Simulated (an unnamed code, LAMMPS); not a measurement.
# Zn2+ BF4- in dimethoxyethane and tetrahydrofuran at 540 K (85 atoms): cheaper and dearer calculations compared, part 2 of 2

Aim: see how far forces, energy, pressure and gap of Zn2+ BF4- in dimethoxyethane and tetrahydrofuran at 540 K (85 atoms) move when the settings change, and what each change costs. A setting counts as converged where the r.m.s. difference of forces stays under 1 % of the r.m.s. force.

unnamed code; Kohn-Sham DFT, PBE+D3(BJ), PAW (set soft_2), plane waves.

The cell: 20 C, 8 O, 46 H, 2 B, 8 F and 1 Zn. The network of contacts between molecules at the start is that of the classical potential that made the cell. The density was typed from a rule of thumb and may lie off the real one at this temperature. Only the Γ point is sampled in the main run, in a cell whose shortest periodic width is 10 Å.

So far. Step 9 (K-mesh 2×2×2): Forces differ from the reference by 2.9 meV/Å r.m.s., 0.23 % of their size, well within a tolerance of 1 %. Step 10 (Another try, on a changed input): The fault in the input: levels asked of a truncated density matrix (support_functions.accuracy = "low" and support_functions.density_matrix.truncated = {}). The fix is to ask for no levels or populations, or keep the full density matrix.

### Step 12. The reference in detail

With the settings judged, the reference run is read for its physics.

Neighbours are counted within 1.34 Å (H-C), 1.85 Å (C-C), 1.73 Å (C-O), 1.72 Å (F-B), 2.17 Å (F-Zn), 2.20 Å (O-Zn).

Length of the force by element and coordination:

```
element  coordination  atoms  mean length of the force (eV/Å)  spread  least  most
      B           all      2                             2.11   0.464   1.65  2.57
      C           all     20                             2.50    1.10  0.700  5.42
      F           all      8                             1.63    1.09  0.282  3.26
      F             1      7                             1.48    1.08  0.282  3.26
      F             2      1                             2.72       0   2.72  2.72
      H           all     46                             1.32   0.832  0.338  4.37
      O           all      8                             2.63    1.47  0.497  5.69
      O             2      4                             1.86   0.802  0.497  2.52
      O             3      4                             3.41    1.58   1.34  5.69
     Zn           all      1                             2.91       0   2.91  2.91
```

Löwdin charges by element and coordination (they lack the spilled electrons, 0.035 e an atom on average):

```
element  coordination  atoms  mean charge (e)  spread   least     most
      B           all      2            0.898  0.0048   0.893    0.903
      C           all     20           -0.158  0.0831  -0.272  -0.0457
      F           all      8           -0.394  0.0267  -0.441   -0.353
      F             1      7           -0.387  0.0213  -0.422   -0.353
      F             2      1           -0.441       0  -0.441   -0.441
      H           all     46            0.194  0.0258   0.129    0.242
      O           all      8           -0.375  0.0341  -0.425   -0.330
      O             2      4           -0.343  0.0094  -0.357   -0.330
      O             3      4           -0.407  0.0149  -0.425   -0.384
     Zn           all      1             1.58       0    1.58     1.58
```

Bader charges by element and coordination:

```
element  coordination  atoms  mean Bader charge (e)  spread    least    most
      B           all      2                   2.46  0.0046     2.45    2.46
      C           all     20                  0.335   0.181  -0.0435   0.515
      F           all      8                 -0.847  0.0141   -0.859  -0.814
      F             1      7                 -0.852  0.0067   -0.859  -0.840
      F             2      1                 -0.814       0   -0.814  -0.814
      H           all     46                 0.0471  0.0304  -0.0204   0.127
      O           all      8                  -1.06  0.0441    -1.11  -0.967
      O             2      4                  -1.04  0.0504    -1.11  -0.967
      O             3      4                  -1.08  0.0244    -1.10   -1.04
     Zn           all      1                   1.45       0     1.45    1.45
```

Density of states as counts of states in windows of 1 eV (from the Fermi level), total and the larger projections:

```
from (eV)  to (eV)  total   C p  H s   F p  O p
      -10       -9    8.6   2.4  2.0   0.4  1.2
       -9       -8    9.4   3.8  1.5   0.2  2.6
       -8       -7   12.4   3.8  1.4   2.7  2.5
       -7       -6   25.1   9.1  3.6   4.2  4.1
       -6       -5   30.8  11.7  5.2   5.6  4.1
       -5       -4   18.8   7.0  3.6   4.2  1.9
       -4       -3   26.5  10.3  4.4   9.4  1.2
       -3       -2   27.1   5.5  4.0  10.8  5.4
       -2       -1   12.1   1.6  1.7   4.1  4.1
       -1        0    9.0   0.7  1.2   1.9  5.0
        0        1    1.0   0.1  0.2   0.0  0.6
        1        3    0.0   0.0  0.0   0.0  0.0
        3        4    0.5   0.1  0.1   0.0  0.0
        4        5    8.9   1.9  2.5   0.0  0.2
```

With fixed occupations the program's Fermi level is the highest filled level; weight inside the gap is the broadening of levels at its edges.

Between -26 and -10 eV lie 67 more states.

Not all projections were asked for or kept, so they needn't add up to the total.

The levels nearest the highest filled one (over half full), pooled over k-points and spins:

```
level less the highest filled one (eV)  occupation
                                 -1.27           2
                                -0.800           2
                                -0.565           2
                                -0.324           2
                                -0.245           2
                                     0           2
                                  4.08           0
                                  4.34           0
                                  4.80           0
                                  4.85           0
                                  4.94           0
                                  5.18           0
```

ELF in the bc plane at fractional x = 0.195, with atoms of C and H and O and F and Zn within 0.2 Å of it. It is the smooth field of the valence electrons, not physical close to the nuclei.

Ten even steps from '0' (0.00 × 1e-1) to '9' (9.99 × 1e-1), each cell a mean:
```
77675354200001577513777851112
36653699830000124433456520000
12213899983000014676212110000
10002899995000013553100011001
00000479872000001110000145531
00100012100000000025642377762
25872000000000001599985674563
69995000000000001799985576774
78982001100000000367776532455
65520145420001100001368731477
52001577761012100001355566678
52002776672012100002563278425
52002787772001000001566477546
62001467651000000000344335798
62000122210000001000011003899
20000000000000034410000002665
00000000000000489861000000000
76200000000001699983000000026
99533200000000367740000000399
99657620011000000000000000399
87227620278500011100001000158
35435301699710489730145520001
46762002799711899962478861001
76564111256302999975777872113
```
Columns run along b (10.2 Å), rows up along c (10.2 Å). Atoms in or near the plane, at fractional coordinates: C at (0.63, 0.96), H at (0.55, 0.03), O at (0.06, 0.99), C at (0.10, 0.13), H at (0.24, 0.88), H at (0.00, 0.19), C at (0.93, 0.50), O at (0.88, 0.73), F at (0.26, 0.50), Zn at (0.92, 0.90).

Electrostatic potential energy in the bc plane at fractional x = 0.195, with atoms of C and H and O and F and Zn within 0.2 Å of it. With pseudopotentials it is smooth inside the atoms' cores, unlike the true potential.

Values in eV, 13 rows by 16 columns, each cell a mean:
```
-23 -29  -8  -4   0   3   3   3  -1 -30 -46 -21 -25 -13 -30 -27
 -7   0   0 -13 -16   2   3   3   2  -4 -10  -1   0 -13 -38 -35
  0   2   3   2   2   4   4   4   3   3   2   2   1  -6 -19  -8
  0   1   3   4   5   5   5   5   4   3  -7 -11 -15 -28 -45 -13
 -8  -2   3   5   5   5   5   5   5   3  -2 -15 -38 -13 -13 -24
 -1   3   5  -1  -9   3   5   5   5   4   3  -4 -27 -15 -13 -16
 -1   4   5 -20 -42  -6   5   5   5   5   3  -6 -38 -24 -37 -39
  3   4   5   3  -2   4   5   5   5   4   4   2   0   0  -5  -6
  3   4   4   5   5   5   5   4   4   3   4   4   3   3   2   2
 -2   2   2   3   4   4   4   4   2   1   3   4   3   3   3   0
-28 -27 -14   0   3   3   3   3   3   3   3   3   3   3   2  -9
-11 -41 -23   0   1  -2   2   2   0   1   2   3   3   3   2   1
-23 -35  -7   0   1  -1   2   2 -19 -22 -15 -14 -28  -5  -1  -2
```
Columns run along b (10.2 Å; values clipped at the 3rd and 97th percentile), rows up along c (10.2 Å). Atoms in or near the plane, at fractional coordinates: C at (0.63, 0.96), H at (0.55, 0.03), O at (0.06, 0.99), C at (0.10, 0.13), H at (0.24, 0.88), H at (0.00, 0.19), C at (0.93, 0.50), O at (0.88, 0.73), F at (0.26, 0.50), Zn at (0.92, 0.90).

Mean Löwdin charges: B +0.90, C -0.16, F -0.39, H +0.19, O -0.38, Zn +1.58 e (they miss 1.2 % of the electrons, so they add up to more than the cell's charge). Mean Bader charges: B +2.46, C +0.34, F -0.85, H +0.05, O -1.06, Zn +1.45 e.

### Step 13. Structure statistics

These statistics describe the geometry on which the runs were made.

Density 1.02 g/cm³, 12.49 Å³ an atom.

Pair distribution functions g(r), in bins of 0.2 Å:

```
r (Å)  total   H-H   H-C   H-F   H-O   H-B  H-Zn
 1.00   2.17  0.00  8.50  0.00  0.00  0.00  0.00
 1.20   2.28  0.00  8.95  0.00  0.00  0.00  0.00
 1.40   1.61  0.00  0.00  0.00  0.00  0.00  0.00
 1.60   0.51  0.92  0.00  0.00  0.00  0.00  0.00
 1.80   0.99  2.88  0.00  0.00  0.00  0.00  0.00
 2.00   1.12  0.51  1.21  0.00  6.21  0.00  0.00
 2.20   1.43  0.98  1.99  0.00  3.95  0.00  0.00
 2.40   1.16  1.48  0.88  0.20  0.00  0.00  0.00
 2.60   1.13  1.26  1.22  1.52  1.71  0.00  1.39
 2.80   0.73  0.86  0.64  1.17  1.04  0.00  0.00
 3.00   0.79  1.15  0.88  0.65  0.52  0.00  2.01
 3.20   1.08  0.98  1.47  0.79  0.90  0.90  7.16
 3.40   0.78  0.56  0.72  0.90  1.19  2.41  0.83
 3.60   0.79  1.02  0.54  1.15  0.45  1.41  0.68
 3.80   0.95  0.83  0.70  1.18  0.88  1.60  2.46
 4.00   0.96  0.95  1.15  0.86  0.64  2.00  1.16
 4.20   1.04  1.15  0.91  1.51  0.90  0.77  0.00
 4.40   0.97  0.92  0.83  1.01  1.19  0.71  0.48
 4.60   1.02  0.75  0.98  1.08  1.25  1.53  1.30
 4.80   0.99  1.12  0.90  1.05  1.10  1.18  0.39
 5.00   0.98  0.91  0.94  1.19  0.84  1.27  1.45
```

Bonds by pair of elements; cutoffs follow the first minimum of g(r), held within bounds set by covalent radii, and pairs that aren't listed don't count as bonded:

```
pair A-B  cutoff (Å)  bonds  mean length (Å)  spread (Å)  shortest (Å)  B about A  A about B
     H-C        1.34     46             1.10       0.037          1.00          1        2.3
     C-C        1.85      9             1.52       0.056          1.43        0.9        0.9
     C-O        1.73     16             1.43       0.029          1.39        0.8          2
     F-B        1.72      8             1.40       0.029          1.37          1          4
    F-Zn        2.17      1             1.77           0          1.77      0.125          1
    O-Zn         2.2      4             1.90       0.136          1.75        0.5          4
```

How many atoms have how many bonded neighbours:

```
element  mean   1  2  3   4  5
      B     4   0  0  0   2  0
      C     4   0  0  0  20  0
      F  1.12   7  1  0   0  0
      H     1  46  0  0   0  0
      O   2.5   0  4  4   0  0
     Zn     5   0  0  0   0  1
```

Bond angles (no mean is given where the spread exceeds 20°):

```
angle  count  mean (°)  spread (°)
H-C-O     38       110         5.4
C-C-H     36       111           6
H-C-H     32       108         6.6
F-B-F     12       109           6
C-C-O     10       109         3.4
```

Bond length by coordination (bonds to H left out):

```
element  coordination  atoms  mean bond length (Å)
      F             1      7                  1.39
      F             2      1                  1.61
      O             2      4                  1.43
      O             3      4                  1.59
```

Rings of the network by King's shortest-path rule, up to 12 atoms, one path for each pair of neighbours; H, halogens, alkali and alkaline-earth atoms are left out, and the last column divides by all other atoms, bonded or not:

```
ring size (atoms)  rings  per network atom
                5      3             0.097
```

Counting bonds as in the table, all B atoms have 4, all C atoms have 4, 88 % of F atoms have 1 and all H atoms have 1 bonded neighbour. The H-C-O angle averages 110° with a spread of 5°. All rings counted have 5 atoms.

A closer look about O52, which bears the longest force: 10 atoms, nearest first, numbered in the order of the input, with positions taken from that point.

```
atom      x      y      z  distance (Å)  bonds  Löwdin charge (e)     Fx     Fy  Fz (eV/Å)
 O52   0.00   0.00   0.00          0.00      3              -0.43  -0.38   4.54       3.41
 C53  -0.03   0.31   1.41          1.44      4              -0.08   2.92  -3.81       2.52
 C51   0.67   1.18  -0.52          1.45      4              -0.07   1.42   0.25      -3.75
Zn85  -0.05  -1.47  -0.94          1.75      5               1.58  -2.69  -1.06      -0.37
 H58   1.40   0.67  -1.20          1.96      1               0.19   0.14   1.22       0.39
 H60  -0.72   0.97   1.74          2.12      1               0.23  -3.49   1.96       0.33
 H61  -0.09  -0.63   2.05          2.15      1               0.18  -0.11   0.72      -1.07
 H59   0.01   1.82  -1.15          2.15      1               0.21  -0.07  -0.73       0.14
 C49   1.26   1.09   1.71          2.39      4              -0.26   0.25  -2.43       1.58
 C50   1.18   2.02   0.62          2.42      4              -0.27  -1.24   0.92      -1.46
```

The column of bonds counts only the pairs H-C within 1.34 Å, C-C within 1.85 Å, C-O within 1.73 Å, F-B within 1.72 Å, F-Zn within 2.17 Å, O-Zn within 2.20 Å; other neighbours, such as metal atoms beside each other in a compound, aren't counted, and periodic images can show an atom twice.

### Step 14. What came out

```json
{
 "free energy per atom": "-239.9007 eV/atom",
 "pressure": "2.736 GPa",
 "r.m.s. force component": "1.226 eV/Å",
 "gap (highest filled to lowest empty level)": "4.083 eV",
 "wall time of the 7 DFT runs": "19 min"
}
```

**Reading.** Tightening the reference moves its forces by 0.42 % with a cutoff of 600 eV and 0.23 % with the k-mesh 2×2×2, within the tolerance. Of the other numerical variants, support functions medium (0.46 %) stays within 1 % of the reference. Among the changes of functional, dispersion, potentials or spin set against this reference, functional LDA (no dispersion) moves the forces most, by 287 meV/Å r.m.s. (23 %). In energy the support functions at preset levels lie below plane waves at 420 eV. Their grid holds more waves than that cutoff, so part of the difference is likely the reference's own basis error. The gap changes by +1.61 eV with HSE06 (besides, the parameters of the dispersion term change with the functional).

Between filled and empty levels lie 4.08 eV (at Γ alone); a semilocal functional tends to put such gaps too low. In a disordered cell it changes from sample to sample and from frame to frame. Counting bonds as in the table, all B atoms have 4, all C atoms have 4, 88 % of F atoms have 1 and all H atoms have 1 bonded neighbour.

**Limits.** The force components of 1.2 eV/Å r.m.s. hold both thermal displacement and the mismatch between the potential that made the cell and DFT, above all in bond lengths inside molecules. The pressure of 2.7 GPa is that of one thermal frame, in which the classical model's bond lengths enter as well as the volume, without the kinetic term and with the strain of bonds inside molecules.

Wall times in the study that this comes from, which may hold more runs than are used here (ZnB2H46C20O8F8, 85 atoms), on shared hosts:

| program | run | level | k-mesh | cutoff | hardware | wall time |
| --- | --- | --- | --- | --- | --- | --- |
| unnamed code | SCF and DOS | PBE+D3(BJ) | 1×1×1 | 420 eV | 4 threads of Arm Neoverse N1 | 8.3 min |
| unnamed code | SCF and DOS | PBE+D3(BJ) | 1×1×1 | 1050 eV | 4 threads of Arm Neoverse N1 | 87 s |
| unnamed code | SCF and DOS | LDA | 1×1×1 | 420 eV | 4 threads of Arm Neoverse N1 | 16 s |
| unnamed code | SCF and DOS | HSE06+D3(BJ) | 1×1×1 | 420 eV | 4 threads of Arm Neoverse N1 | 3 min |
| unnamed code | SCF and DOS | PBE+D3(BJ), medium-accuracy support functions | 1×1×1 | 631 eV | 4 threads of Arm Neoverse N1 | 3.8 min |
| unnamed code | SCF and DOS | PBE+D3(BJ) | 1×1×1 | 600 eV | 4 threads of Arm Neoverse N1 | 27 s |
| unnamed code | SCF and DOS | PBE+D3(BJ) | 2×2×2 | 420 eV | 4 threads of Arm Neoverse N1 | 1.8 min |
| unnamed code | SCF (ended with an error) | PBE+D3(BJ), low-accuracy support functions | – | – | 4 threads of Arm Neoverse N1 | 0.04 s |

[Logs are printed without paths, hosts, clocks, repeated set-up lines and the standing remarks that a program may print on its own settings, such as how far it seeks lower states.]

[Hosts, paths, dates, database ids (printed as entryN), source tags and the programs' standing remarks are cut or masked in the printed files.]
